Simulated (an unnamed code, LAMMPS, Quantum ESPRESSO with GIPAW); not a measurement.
# Zr2Si5Na2Li2O16: from melt to NMR spectrum, part 3 of 3

LAMMPS, the unnamed code and Quantum ESPRESSO with GIPAW; PBE.

So far. Step 3 (Electric field gradients): Valence density in the ac plane at fractional y = 0.518, with atoms of Zr and Si and Li and O within 0.2 Å of it. It is the smooth field of the valence electrons, not physical close to the nuclei.

### 5. Shieldings

Level of this step: DFT, PBE, plane-wave PAW (pslibrary 1.0.0 recipes), scalar-relativistic, GIPAW shieldings (Quantum ESPRESSO with GIPAW).

Linear response to a magnetic field of long wavelength gives the induced current, and from it the shielding tensor of every atom at once.

Contents of nmr.in:

```
&inputgipaw
  job = 'nmr'
  prefix = 'x'
  tmp_dir = './tmp/'
  restart_mode = 'from_scratch'
  verbosity = 'low'
  q_gipaw = 0.01
  spline_ps = .true.
  conv_threshold = 1.0d-12
  use_nmr_macroscopic_shape = .false.
  pawproj(1) = .true.
  pawproj(2) = .true.
  pawproj(3) = .true.
  pawproj(4) = .true.
  pawproj(5) = .true.
/
```

On the command line:

```
mpirun -np 4 gipaw.x -in nmr.in > nmr.out
```

Log:

```text
[banner, memory and clock lines left out]
[a note of our patched build left out]

     Parallelizing q-star over 1 images

     IMPORTANT: XC functional enforced from input :
     Exchange-correlation= PBE
                           (   1   4   3   4   0   0   0)
     Any further DFT definition will be discarded
     Please, verify this is what you really want

     Check: negative core charge=   -0.000001
[...]
projs nearly linearly dependent: l=0  n1,n2= 1, 2  s=  0.99376264
[...]
alpha_pv=     99.9033 eV

     spline_ps is .false., expect some extrapolation errors

     q-space interpolation up to    84.00 Rydberg

     GIPAW job: nmr
     NMR macroscopic correction: no
[...]
Computing the magnetic susceptibility     isolve=0    ethr=  0.1000E-11
     Starting from scratch
     k-point #    1 of     4      pool #  1
[...]
End of magnetic susceptibility calculation

     f-sum rule (1st term):
          -152.2754          0.0005         -0.0146
            -0.0009       -152.3883         -0.0113
            -0.0162         -0.0129       -152.5743

     f-sum rule (2nd term):
            -3.4561         -0.0030          0.0044
            -0.0031         -3.4675          0.0148
             0.0045          0.0145         -3.4625

     f-sum rule (should be  -156.0430):
          -155.7315         -0.0025         -0.0102
            -0.0040       -155.8558          0.0035
            -0.0117          0.0015       -156.0368

[... susceptibilities left out ...]
     Contributions to the NMR chemical shifts: -------------------------------

     Macroscopic shape contribution in ppm:                    0.00
             0.0000          0.0000          0.0000
             0.0000          0.0000          0.0000
             0.0000          0.0000          0.0000

     Core contribution in ppm:

     Atom  1  Zr  pos: (  0.040615  0.473522  0.525719)  core sigma:        3668.09
     Atom  2  Zr  pos: (  0.098547  0.278012  0.033480)  core sigma:        3668.09
     Atom  3  Si  pos: (  0.027902  0.743427  0.119475)  core sigma:         837.79
     Atom  4  Si  pos: (  0.587918  0.227783  0.087506)  core sigma:         837.79
     Atom  5  Si  pos: (  0.569233  0.495814  0.413734)  core sigma:         837.79
     Atom  6  Si  pos: (  0.608128  0.756959  0.054646)  core sigma:         837.79
     Atom  7  Si  pos: (  0.338107  0.724372  0.697240)  core sigma:         837.79
     Atom  8  Na  pos: (  0.321194  0.020444  0.336473)  core sigma:         377.27
     Atom  9  Na  pos: (  0.952601 -0.026178  0.570385)  core sigma:         377.27
     Atom 10  Li  pos: (  0.747556  0.491436  0.820926)  core sigma:           0.00
     Atom 11  Li  pos: (  0.325179  0.179943  0.734773)  core sigma:           0.00
     Atom 12  O   pos: (  0.558070  0.292835  0.310691)  core sigma:         271.07
     Atom 13  O   pos: (  0.753002  0.499904  0.546855)  core sigma:         271.07
     Atom 14  O   pos: (  0.398058  0.923984  0.619267)  core sigma:         271.07
     Atom 15  O   pos: (  0.454821  0.668766  0.888555)  core sigma:         271.07
     Atom 16  O   pos: (  0.127433  0.554328  0.044941)  core sigma:         271.07
[...]
Atom 27  O   pos: (  0.586111  0.001715  0.123077)  core sigma:         271.07

     Bare contribution in ppm:

     Atom  1  Zr  pos: (  0.040615  0.473522  0.525719)  bare sigma:         -52.82
[...]
Atom  2  Zr  pos: (  0.098547  0.278012  0.033480)  bare sigma:         -34.57
[...]
Atom  3  Si  pos: (  0.027902  0.743427  0.119475)  bare sigma:         -25.78
[...]
Atom  4  Si  pos: (  0.587918  0.227783  0.087506)  bare sigma:         -25.68
[...]
Atom  5  Si  pos: (  0.569233  0.495814  0.413734)  bare sigma:         -26.00
[...]
Atom  3  Si  pos: (  0.027902  0.743427  0.119475)  Total sigma:         416.00
[...]
Si      3    anisotropy:    -63.88    eta:    0.5000
[...]
Atom  4  Si  pos: (  0.587918  0.227783  0.087506)  Total sigma:         417.42
[...]
Si      4    anisotropy:     84.62    eta:    0.5463
[...]
Atom  5  Si  pos: (  0.569233  0.495814  0.413734)  Total sigma:         420.51
[...]
Si      5    anisotropy:     33.54    eta:    0.7151
[...]
Atom  6  Si  pos: (  0.608128  0.756959  0.054646)  Total sigma:         432.82
[...]
Si      6    anisotropy:    -11.27    eta:    0.4736
[...]
Atom  7  Si  pos: (  0.338107  0.724372  0.697240)  Total sigma:         406.96
[...]
Si      7    anisotropy:    122.50    eta:    0.6409
[...]
Atom  8  Na  pos: (  0.321194  0.020444  0.336473)  Total sigma:         535.80
[...]
Na      8    anisotropy:     42.87    eta:    0.2149
[...]
Atom  9  Na  pos: (  0.952601 -0.026178  0.570385)  Total sigma:         562.59
[...]
Na      9    anisotropy:     26.91    eta:    0.5144
[...]
Atom 10  Li  pos: (  0.747556  0.491436  0.820926)  Total sigma:          82.53
[...]
Li     10    anisotropy:     -9.24    eta:    0.9341
[...]
Atom 11  Li  pos: (  0.325179  0.179943  0.734773)  Total sigma:          81.46
[...]
Li     11    anisotropy:     12.44    eta:    0.5184
[...]
Atom 12  O   pos: (  0.558070  0.292835  0.310691)  Total sigma:         192.80
[...]
O      12    anisotropy:     74.92    eta:    0.3883
[...]
Atom 13  O   pos: (  0.753002  0.499904  0.546855)  Total sigma:         103.36
[...]
O      13    anisotropy:    158.51    eta:    0.4491
[...]
Atom 14  O   pos: (  0.398058  0.923984  0.619267)  Total sigma:         207.37
[...]
O      14    anisotropy:     66.03    eta:    0.5176
[...]
Atom 15  O   pos: (  0.454821  0.668766  0.888555)  Total sigma:         199.95
[...]
O      15    anisotropy:     81.68    eta:    0.1245
[...]
Atom 16  O   pos: (  0.127433  0.554328  0.044941)  Total sigma:         -11.61
[...]
O      16    anisotropy:    280.55    eta:    0.2788
[...]
Atom 17  O   pos: (  0.782473  0.297683 -0.005735)  Total sigma:         152.07
[...]
O      17    anisotropy:    121.07    eta:    0.3570
[...]
Atom 18  O   pos: (  0.058257  0.276951  0.738766)  Total sigma:        -140.54
[...]
O      18    anisotropy:    389.91    eta:    0.4636
[...]
Atom 19  O   pos: (  0.114872  0.691822  0.706006)  Total sigma:          47.23
[...]
O      19    anisotropy:    149.88    eta:    0.7653
[...]
Atom 20  O   pos: (  0.558766  0.651459  0.249260)  Total sigma:         204.79
[...]
O      20    anisotropy:     78.53    eta:    0.3848
[...]
Atom 21  O   pos: (  0.365921  0.259586  0.982509)  Total sigma:         105.91
[...]
O      21    anisotropy:    125.98    eta:    0.2268
[...]
Atom 22  O   pos: (  0.385520  0.534364  0.550759)  Total sigma:         184.49
[...]
O      22    anisotropy:     38.75    eta:    0.9584
[...]
Atom 23  O   pos: (  0.110343  0.948810  0.063844)  Total sigma:         102.20
[...]
O      23    anisotropy:    183.24    eta:    0.2139
[...]
Atom 24  O   pos: (  0.101909  0.289699  0.327596)  Total sigma:        -234.56
[...]
O      24    anisotropy:    495.54    eta:    0.4323
[...]
Atom 25  O   pos: (  0.819012  0.720668 -0.019136)  Total sigma:         195.34
[...]
O      25    anisotropy:     68.84    eta:    0.2258
[...]
Atom 26  O   pos: (  0.008249  0.721954  0.346070)  Total sigma:         102.12
[...]
O      26    anisotropy:   -134.26    eta:    0.6570
[...]
Atom 27  O   pos: (  0.586111  0.001715  0.123077)  Total sigma:         201.60
[...]
O      27    anisotropy:     77.94    eta:    0.1920
[...]
```

This build of gipaw.x prints that it isn't audited and that its numbers are no references by themselves.

The f-sum rule, a check on cutoff and mesh, is missed by at most 0.31 electrons on its diagonal, or 0.01 an atom.

A miss over 0.008 electrons an atom is taken as too large, so these shieldings are not used. Thin k sampling, cutoff and PAW data all enter the sum rule, and none was varied here.

### 6. Sites, surroundings and quadrupolar couplings

The field gradients don't hang on that run, so they can still be read by class. Neighbours count within bond cut-offs, each next neighbour once. C_Q is for 7Li, 23Na, 17O and 91Zr.

```tsv
atom	surroundings	further	mean bond (Å)	bridge angle (°)	C_Q (MHz)	η_Q
Zr1	Zr[6]	next 4 Si, 2 Zr (an anion bridges three) (a shared edge)	2.163	130	-66.7	0.66
Zr2	Zr[6]	next 4 Si, 2 Zr	2.141	143	-48.1	0.40
Si3	Q4	next 1 Si, 3 Zr	1.645	140	-	-
Si4	Q4	next 2 Si, 2 Zr	1.640	143	-	-
Si5	Q4	next 3 Si, 2 Zr (an anion bridges three)	1.636	142	-	-
Si6	Q4	next 4 Si	1.617	148	-	-
Si7	Q3	next 2 Si, 1 Zr (an anion bridges three) (a shared edge)	1.653	128	-	-
Na8	Na[6]	-	2.513	-	-4.64	0.34
Na9	Na[3]	-	2.411	-	-3.98	0.89
Li10	Li[4]	-	2.100	-	-0.300	0.54
Li11	Li[3]	-	1.929	-	-0.340	0.78
O12	bridging Si-O-Si	near 1 Na	1.655	132	-5.44	0.45
O13	bridging Si-O-Zr	near 1 Li	1.862	134	-3.60	0.46
O14	non-bridging Si-O	near 1 Li, 1 Na	1.593	-	-3.07	0.30
O15	bridging Si-O-Si	near 1 Li	1.637	145	-6.06	0.34
O16	bridging Si-O-Zr	-	1.805	143	-3.57	0.44
O17	bridging Si-O-Zr	near 1 Li	1.945	145	-4.20	0.22
O18	bridging Zr-O-Zr	near 1 Li, 1 Na	2.118	139	0.56	0.98
O19	bridging Si-O-Zr	near 1 Na	1.856	110	-3.06	0.77
O20	bridging Si-O-Si	-	1.623	159	-6.32	0.18
O21	bridging Si-O-Zr	near 1 Li	1.892	138	-4.11	0.53
O22	O on 3 (SiSiZr)	-	1.976	-	-4.60	0.90
O23	bridging Si-O-Zr	near 1 Na	1.897	155	-3.80	0.25
O24	bridging Zr-O-Zr	near 1 Na	2.046	138	-1.15	0.42
O25	bridging Si-O-Si	near 1 Li	1.655	131	-4.57	0.61
O26	bridging Si-O-Zr	near 2 Na	1.921	130	-3.01	0.19
O27	bridging Si-O-Si	near 1 Na	1.620	155	-5.71	0.13
```

### 7. Summary of results

| Item | Value |
| --- | --- |
| non-bridging anions per network cation | 0.14 |
| 7Li, Li with 3 neighbours | 1 atom, mean P_Q 0.37 MHz |
| 7Li, Li with 4 neighbours | 1 atom, mean P_Q 0.31 MHz |
| 23Na, Na with 6 neighbours | 1 atom, mean P_Q 4.73 MHz |
| 23Na, Na with 3 neighbours | 1 atom, mean P_Q 4.48 MHz |
| 17O, bridging Zr-O-Zr | 2 atoms, mean P_Q 0.91 MHz |
| 17O, bridging Si-O-Zr | 7 atoms, mean P_Q 3.74 MHz |
| 17O, O on 3 (SiSiZr) | 1 atom, mean P_Q 5.19 MHz |
| 17O, bridging Si-O-Si | 5 atoms, mean P_Q 5.74 MHz |
| 17O, non-bridging Si-O | 1 atom, mean P_Q 3.11 MHz |
| 91Zr, Zr with 6 neighbours | 2 atoms, mean P_Q 60.39 MHz |

In words: The shieldings were not obtained, since the f-sum rule is missed by 0.31 electrons; the structure and its quadrupolar couplings stand. Non-bridging oxygens have smaller couplings than bridging ones (mean P_Q 3.1 against 4.1 MHz), as their bonds to the modifiers are more ionic. The cell grew by 4.4 % in volume. A cell this small, quenched at 20 K/ps, samples local units but gives no reliable shares of them. Strain and the lack of motion tend to raise the couplings of tetrahedral and modifier sites above measured ones. In tests on four oxide crystals this set-up gave field gradients 4 to 9 % above those of a second PAW code at oxygen, and 6 % below at Al in corundum.

[Banner, clock, file and message-heading lines were taken out of the pw.x and gipaw.x logs.]

[Logs are printed without paths, hosts, clocks, repeated set-up lines and the standing remarks that a program may print on its own settings, such as how far it seeks lower states.]

[Hosts, paths, dates, database ids (printed as entryN), source tags and the programs' standing remarks are cut or masked in the printed files.]

[Where a shifted k mesh is named, it is that of the shielding runs; field gradients and relaxations by the unnamed code can have run on the unshifted mesh.]

[This study's Quantum ESPRESSO runs used a patched development version (8.0dev).]
